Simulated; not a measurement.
# One crystal, many levels of theory: WSSe/WSSe (bilayer of trigonal-prismatic sheets)

Aim: the gap of WSSe/WSSe (bilayer of trigonal-prismatic sheets) at several levels of theory on one structure, with the time that each takes.

Calculated with an electronic-structure code; density functionals, hybrids and G0W0, plane waves, PAW.

### 1. The structure

The cell holds 6 atoms: 2 W, 2 S and 2 Se. Its edges and angles: a = 3.221 Å, b = 3.221 Å, c = 42.000 Å, α = 90.0°, β = 90.0°, γ = 120.0°. Regions: layer 1 (WSSe), 3 atoms (1 W, 1 S and 1 Se); layer 2 (WSSe), 3 atoms (1 W, 1 S and 1 Se). Vacuum lies along c.

The structure was relaxed with PBE-D3(BJ). At the settings of the band run the largest force is still 0.13 eV/Å. The runs that relaxed it are not among those shown. Spin-orbit coupling is left out unless a step names it. The Coulomb interaction is cut off across the vacuum.

The logs state that the PAW files were generated under PBE.

### 2. PBE on the 9×9×1 mesh

Levels along a band path and on the mesh show where this functional puts the band edges.

This step: DFT, PBE, plane waves, PAW; PAW set soft_1.

File input.yaml:

```yaml
crystal:
  lattice:
    - [3.2206075182, 0.0, 0.0]
    - [-1.6103037591, 2.7891279264, 0.0]
    - [0.0, 0.0, 42.0]
  atoms:
    - { symbol: W, position: [0.3333333333, 0.6666666667, 0.4291374954] }
    - { symbol: S, position: [0.6666666667, 0.3333333333, 0.4657719506] }
    - { symbol: Se, position: [0.6666666667, 0.3333333333, 0.3882239616] }
    - { symbol: W, position: [0.6666666667, 0.3333333333, 0.5708793871] }
    - { symbol: S, position: [0.0, 0.0, 0.5342191129] }
    - { symbol: Se, position: [0.0, 0.0, 0.6117760384] }
  periodic: [true, true, false]
kpoints:
  mp_grid: { grid: [9, 9, 1] }
  band_path:
    path:
      - [0, 0, 0]
      - [0.5, 0, 0]
      - [0.3333333333333, 0.3333333333333, 0]
      - [0, 0, 0]
    npoints: 10
hamiltonian:
  xc: pbe
  pseudopotentials: { kind: paw, paw: { folder: soft_1 } }
scf:
  occupations: { method: fermi_dirac, width: 0.02 }
  n_extra_bands: 6
output:
  eigenvalues: true
  forces: true
  stress: true
  write_density: true
  write_potential: true
  elf: true
  volumetric_format: npy
```

On the command line:

```bash
$ dft run input.yaml --threads 4 --pin off --max-ram 17510MiB --backend cpu --events-out ev --progress --plain --runs-dir out
```

Numbers of over 12 decimals in the logs are rounded to 6 here.

Log:

```text
scf.n_extra_bands = 6 over 36 filled bands (N_el = 72.0): the run solves 42 bands
Engine: dft, aarch64-unknown-linux-gnu
Pseudopotentials: kind: paw
Pseudopotential: W, paw, valence charge 14, recommended cutoff 420 eV (normal), soft_1/W.paw
Pseudopotential: S, paw, valence charge 6, recommended cutoff 420 eV (normal), soft_1/S.paw
Pseudopotential: Se, paw, valence charge 16, recommended cutoff 420 eV (normal), soft_1/Se.paw
Functional definition: PBE
  parameter kappa = 0.804
  parameter beta = 0.066725
  exchange = pbe_x(kappa = kappa, mu = beta*pi^2/3)
  correlation = pbe_c(beta = beta)
Crystal: 6 atoms, lattice volume = 377.273 Å³
Basis set: ecut = 420 eV, 7485 PW (Γ), exchange–correlation on 48×48×576 points (8 copies of the dense FFT grid, shifted against one another)
Bands: 42, of which v1, the nominal top of the filled ones, is band 36 counted from 1 (35 counted from 0)
Symmetry: 6 space group operations
Space group: P3m1 (ITA 156), of the structure as read, at distance tolerance 7.2e-5 Å
k-points: 12 of 81 (time reversal used)
Non-local potential: W, projectors of the file, l = 0: 3, l = 1: 2, l = 2: 2, l = 3: 1
Non-local potential: S, projectors of the file, l = 0: 2, l = 1: 2, l = 2: 1
Non-local potential: Se, projectors of the file, l = 0: 2, l = 1: 2, l = 2: 3, l = 3: 1
PAW form: soft (Blöchl's): semilocal exchange-correlation on the pseudo side does not see the compensation charge
PAW one-centre angular grid: W, 590 points (default); XC on 64 Gauss nodes
PAW one-centre angular grid: S, 110 points (default); XC on 64 Gauss nodes
PAW one-centre angular grid: Se, 590 points (default); XC on 64 Gauss nodes
Initial density: superposition of atomic densities (neutral atoms: chi_scale 0, normalization atom)
Initial wavefunctions: pseudopotential atomic-orbital guess
Functional: x = pbe(κ = 0.804, μ = 0.219515), c = pbe(β = 0.066725)
SCF iter   1: F=—  HF=-33518.885006 eV  |F-HF|=—  |Δ(HF+E_count)|=         —  Δρ=2.21e-2  dr2=3.00e0  ethr=3.10e-3  ⟨swp⟩=15.1  Hψ=3264  notcnv=0
preconditioner: auto → Resta (q_TF=auto, 2.070 Å⁻¹)  ε∞=2.9  [insulator: Δε(μ)=1.211 eV  Ē_g=8.426 eV  σ=0.020 eV  W_gap=1.00  n_scr=26 (ndim 8)  ℏωp=11.5 eV  f_vac=0.685  D(μ)=0.00/eV (n_scr^D=0)  ε∞_Penn≈2.9  vacuum switching on, ρ_ref=5.1e-3 e/Å³]
SCF iter   2: F=—  HF=-33518.323472 eV  |F-HF|=—  |Δ(HF+E_count)|=   5.62e-1  Δρ=1.11e-2  dr2=1.40e0  ethr=3.10e-3  ⟨swp⟩=4.2  Hψ=1030  notcnv=0  defer=16
SCF iter   3: F=—  HF=-33518.263478 eV  |F-HF|=—  |Δ(HF+E_count)|=   6.00e-2  Δρ=7.06e-3  dr2=1.21e0  ethr=1.94e-3  ⟨swp⟩=4.4  Hψ=977  notcnv=0  defer=21
SCF iter   4: F=—  HF=-33518.150494 eV  |F-HF|=—  |Δ(HF+E_count)|=   1.13e-1  Δρ=2.52e-3  dr2=2.83e-2  ethr=1.68e-3  ⟨swp⟩=3.2  Hψ=848  notcnv=0  defer=19
SCF iter   5: F=—  HF=-33518.158850 eV  |F-HF|=—  |Δ(HF+E_count)|=   8.36e-3  Δρ=1.76e-3  dr2=1.17e-2  ethr=3.93e-5  ⟨swp⟩=4.1  Hψ=1237  notcnv=0  defer=19
SCF iter   6: F=—  HF=-33518.156951 eV  |F-HF|=—  |Δ(HF+E_count)|=   1.90e-3  Δρ=4.95e-4  dr2=1.09e-3  ethr=1.62e-5  ⟨swp⟩=3.2  Hψ=1048  notcnv=0  defer=19
SCF iter   7: F=—  HF=-33518.157153 eV  |F-HF|=—  |Δ(HF+E_count)|=   2.02e-4  Δρ=1.95e-4  dr2=2.05e-4  ethr=1.52e-6  ⟨swp⟩=3.1  Hψ=1009  notcnv=0  defer=19
SCF iter   8: F=—  HF=-33518.157218 eV  |F-HF|=—  |Δ(HF+E_count)|=   6.50e-5  Δρ=1.15e-4  dr2=5.80e-4  ethr=2.85e-7  ⟨swp⟩=4.7  Hψ=1322  notcnv=0  defer=19  recentre
SCF iter   9: F=—  HF=-33518.157191 eV  |F-HF|=—  |Δ(HF+E_count)|=   2.74e-5  Δρ=1.04e-4  dr2=5.62e-5  ethr=2.85e-7  ⟨swp⟩=3.0  Hψ=765  notcnv=0  defer=19
SCF iter  10: F=—  HF=-33518.157210 eV  |F-HF|=—  |Δ(HF+E_count)|=   1.90e-5  Δρ=2.04e-5  dr2=1.62e-6  ethr=7.80e-8  ⟨swp⟩=4.0  Hψ=1235  notcnv=0  defer=19
SCF iter  11: F=—  HF=-33518.157210 eV  |F-HF|=—  |Δ(HF+E_count)|=   2.62e-7  Δρ=8.00e-6  dr2=5.70e-7  ethr=2.25e-9  ⟨swp⟩=3.6  Hψ=1116  notcnv=0  defer=19
SCF iter  12: F=-33518.157210 eV  HF=-33518.157210 eV  |F-HF|=1.73e-8  |Δ(HF+E_count)|=   5.96e-8  Δρ=3.70e-6  dr2=7.43e-8  ethr=1.39e-10  ⟨swp⟩=26.8  Hψ=5872  notcnv=0
SCF 1 converged in 12 iterations: F = -33518.157210 eV  dr2 = 7.43e-8
[...]
NSCF: frozen V_eff on 31 k-points
WARN: The input density's exchange-correlation potential varies sharply where the density is thin. Do not read a vacuum level from v_tot or v_xc, or from such a field of the output density. On a cell that repeats whose density bears no net charge and no dipole along the vacuum's axis use v_es (v_loc + v_h of the components); under efield.dipole_correction with no amplitude use v_es + v_field, which holds any external [...]
SCF converged after 12 iterations
Free energy (F): -33518.157210 eV
Harris-Foulkes:  -33518.157210 eV  (|F-HF|=1.73e-8)
Internal energy: -33518.157210 eV  (E = F + TS)
E sigma→0 (E₀):  -33518.157210 eV
Fermi energy:    -3.869204 eV
--- Per-component energies (eV) ---
  E_band       = -2258.253101
  E_kinetic    = 1279.399077
  E_local      = -334160.429423  (includes V_loc(G=0)·N_el)
  E_nonlocal   = -690.135095
  E_hartree    = 166421.421267
  E_xc         = -884.950927
  E_vxc        = -811.116255  (∫ρ·V_xc dr)
  E_paw        = -22632.094520  (= ΣΔE_a)
  E_vpaw       = -718.746779  (= ΣTr[D̂ρ^β])
  E_aug_tail   = -0.000431  (compensation charges beyond the density's cutoff)
  E_ewald      = 157148.632843
  E_smearing   = -0.000000  (= −TS)
  E_closure    = 0.000000  (closes the sum)
  Σ components = -33518.157210   (vs F -33518.157210, Δ=0.00e0)
--- Forces (eV/Å), atoms counted from 1 ---
  atom   1  W      0.00000000     0.00000000    -0.08307681
  atom   2  S      0.00000000     0.00000000    -0.02260626
  atom   3  Se    -0.00000000    -0.00000000    -0.12677748
  atom   4  W      0.00000000     0.00000000     0.08190759
  atom   5  S      0.00000000    -0.00000000     0.02336877
  atom   6  Se     0.00000000    -0.00000000     0.12716991
  max |Σ_I F_I| component: 1.43e-5 eV/Å
--- 2D stress c σ (N/m, compression-positive) ---
        4.278605       0.000000       0.000000
       -0.000000       4.278605       0.000000
        0.000000       0.000000       0.000000
  P = ½ c Tr σ = 4.2786 N/m
--- Band table (eV; the first three rows and the last of 12) ---
  k-point 0: bands = [... 32 lower, -6.2037, -6.2037, -5.4939, -4.3976, -2.1568, -2.1568, -2.0008, -2.0008, ... 2 higher]
  k-point 1: bands = [... 32 lower, -6.3783, -6.2626, -5.5088, -4.7464, -2.5095, -2.4094, -2.2273, -2.1802, ... 2 higher]
  k-point 2: bands = [... 32 lower, -6.6092, -6.5420, -5.8213, -5.5705, -3.1094, -2.8213, -2.5190, -2.3475, ... 2 higher]
  k-point 11: bands = [... 32 lower, -7.4868, -7.3251, -5.0785, -4.9811, -3.2632, -3.1772, -2.0626, -1.9862, ... 2 higher]
```

It took 15 s on 4 threads of Arm Neoverse V1, shared host; peak memory 0.89 GiB.

Numbers from this step:

| Quantity | Value |
| --- | --- |
| filled bands | 36 |
| gap | 1.024 eV |
| valence top at | Γ |
| conduction bottom at | k = (0.167, 0.167, 0.000) |
| least direct gap | 1.718 eV |
| cell height | 42 Å |
| thickness between outer atoms | 9.389 Å |
| ionisation potential (top face) | 4.352 eV |
| electron affinity (top face) | 3.328 eV |

Over mesh and path the gap is 1.024 eV, from k = Γ to k = (0.167, 0.167, 0.000). The least direct gap found is 1.718 eV, at k = (0.333, 0.333, 0.000). On the 9×9×1 mesh alone the same run gives 1.107 eV, so that mesh misses an edge of PBE: 1.107 − 1.024 = +0.083 eV. The program's warnings for this run: xc potential rough in thin density.

### 3. PBE+SOC on the 9×9×1 mesh

This run has two-component orbitals with spin-orbit coupling.

This step: DFT, PBE with spin-orbit coupling, plane waves, PAW; PAW set soft_1.

Changes to input.yaml since step 2:

```diff
@@ -17,13 +17,16 @@
     path:
-      - [0, 0, 0]
-      - [0.5, 0, 0]
-      - [0.3333333333333, 0.3333333333333, 0]
-      - [0, 0, 0]
-    npoints: 10
+      - [0.0, 0.0, 0.0]
+      - [0.5, 0.0, 0.0]
+      - [0.3333333333, 0.3333333333, 0.0]
+      - [0.1666666667, 0.1666666667, 0.0]
+    npoints: 1
 hamiltonian:
   xc: pbe
-  pseudopotentials: { kind: paw, paw: { folder: soft_1 } }
+  pseudopotentials: { kind: paw_fr, paw: { folder: soft_1 } }
 scf:
   occupations: { method: fermi_dirac, width: 0.02 }
-  n_extra_bands: 6
+  n_extra_bands: 12
+magnetization:
+  noncollinear: true
+  spin_orbit: true
 output:
@@ -32,5 +35 @@
   stress: true
-  write_density: true
-  write_potential: true
-  elf: true
-  volumetric_format: npy
```

Log:

```text
[...]
non-collinear run that drives no moment, with spin-orbit: no starting moment large enough to seed its density (crystal.atoms[].spin), no starting occupations that ask for one, no magnetisation constraint and no magnetic field, so the semilocal B_xc is pinned to zero
Crystal: 6 atoms, lattice volume = 377.273 Å³
Basis set: ecut = 420 eV, 7485 PW (Γ), exchange–correlation on 48×48×576 points (8 copies of the dense FFT grid, shifted against one another)
Bands: 84, of which v1, the nominal top of the filled ones, is band 72 counted from 1 (71 counted from 0)
Symmetry: 6 space group operations + 6 with time reversal
[...]
k-points: 12 of 81 (time reversal used)
Projection manifold: j_resolved (fully-relativistic pseudo-atomic orbitals)
[...]
atom   2  S      0.00000000    -0.00000000    -0.01998641
  atom   3  Se    -0.00000000    -0.00000000    -0.13707418
  atom   4  W      0.00000000     0.00000000     0.07425821
  atom   5  S      0.00000000    -0.00000000     0.02083366
  atom   6  Se    -0.00000000    -0.00000000     0.13723750
  max |Σ_I F_I| component: 2.02e-6 eV/Å
--- 2D stress c σ (N/m, compression-positive) ---
        4.258135      -0.000000       0.000000
        0.000000       4.258135       0.000000
        0.000000       0.000000       0.000000
  P = ½ c Tr σ = 4.2581 N/m
--- Band table (eV; the first three rows and the last of 12) ---
  k-point 0: bands = [... 68 lower, -5.4196, -5.4196, -4.3735, -4.3735, -2.2136, -2.2136, -2.1492, -2.1492, ... 8 higher]
  k-point 1: bands = [... 68 lower, -5.4628, -5.4547, -4.7285, -4.7209, -2.5567, -2.5270, -2.4375, -2.4087, ... 8 higher]
  k-point 2: bands = [... 68 lower, -5.7980, -5.7713, -5.5606, -5.5279, -3.1616, -3.1131, -2.8215, -2.7780, ... 8 higher]
  k-point 11: bands = [... 68 lower, -5.2804, -5.1822, -4.8476, -4.7498, -3.3028, -3.2649, -3.2135, -3.1772, ... 8 higher]
[key lines of the parts left out:]
SCF converged after 13 iterations
Magnetization: |M| = 0.0000 μB,  M = (+0.0000, +0.0000, +0.0000) μB
Free energy (F): -33567.730118 eV
Fermi energy:    -3.895059 eV
```

The job ended after 67 s (4 threads; peak memory 2.6 GiB).

Numbers from this step:

```
gap                             : 0.9111 eV
valence top at                  : Γ
conduction bottom at            : k = (0.167, 0.167, 0.000)
least direct gap                : 1.447 eV
cell height                     : 42 Å
thickness between outer atoms   : 9.389 Å
ionisation potential (top face) : 4.328 eV
electron affinity (top face)    : 3.417 eV
```

Over mesh and listed points the gap is 0.911 eV, from k = Γ to k = (0.167, 0.167, 0.000). The least direct gap found is 1.447 eV, at k = (0.333, 0.333, 0.000). On the 9×9×1 mesh alone the same run gives 0.993 eV, so that mesh misses an edge of PBE+SOC: 0.993 − 0.911 = +0.082 eV. PBE+SOC against PBE: 0.911 − 1.024 = −0.113 eV, with the same mesh, set of files (read in its fully relativistic form for the spin-orbit run) and cutoff, and both edges at the same k points. The spin-orbit run sees mesh and listed points alone, so its gap is an upper bound: the coupling can move an edge off these points, the more so as this crystal has no centre of inversion, and the change over the zone, its sign included where it is small, is not known.

(Continued in part 2 of 2.)

[Paths, hosts, dates, memory and timing lines, banners, echoed tables and standing remarks are left out of the program output.]

[Logs are printed without paths, hosts, clocks, repeated set-up lines and the standing remarks that a program may print on its own settings, such as how far it seeks lower states.]

[Runs of the session that timed out or met a known fault of the program may be left out.]

[Cells called generated may have been cut or substituted from an entry of the Crystallography Open Database or the Materials Project.]

[Hosts, paths, dates, database ids (printed as entryN), source tags and the programs' standing remarks are cut or masked in the printed files.]
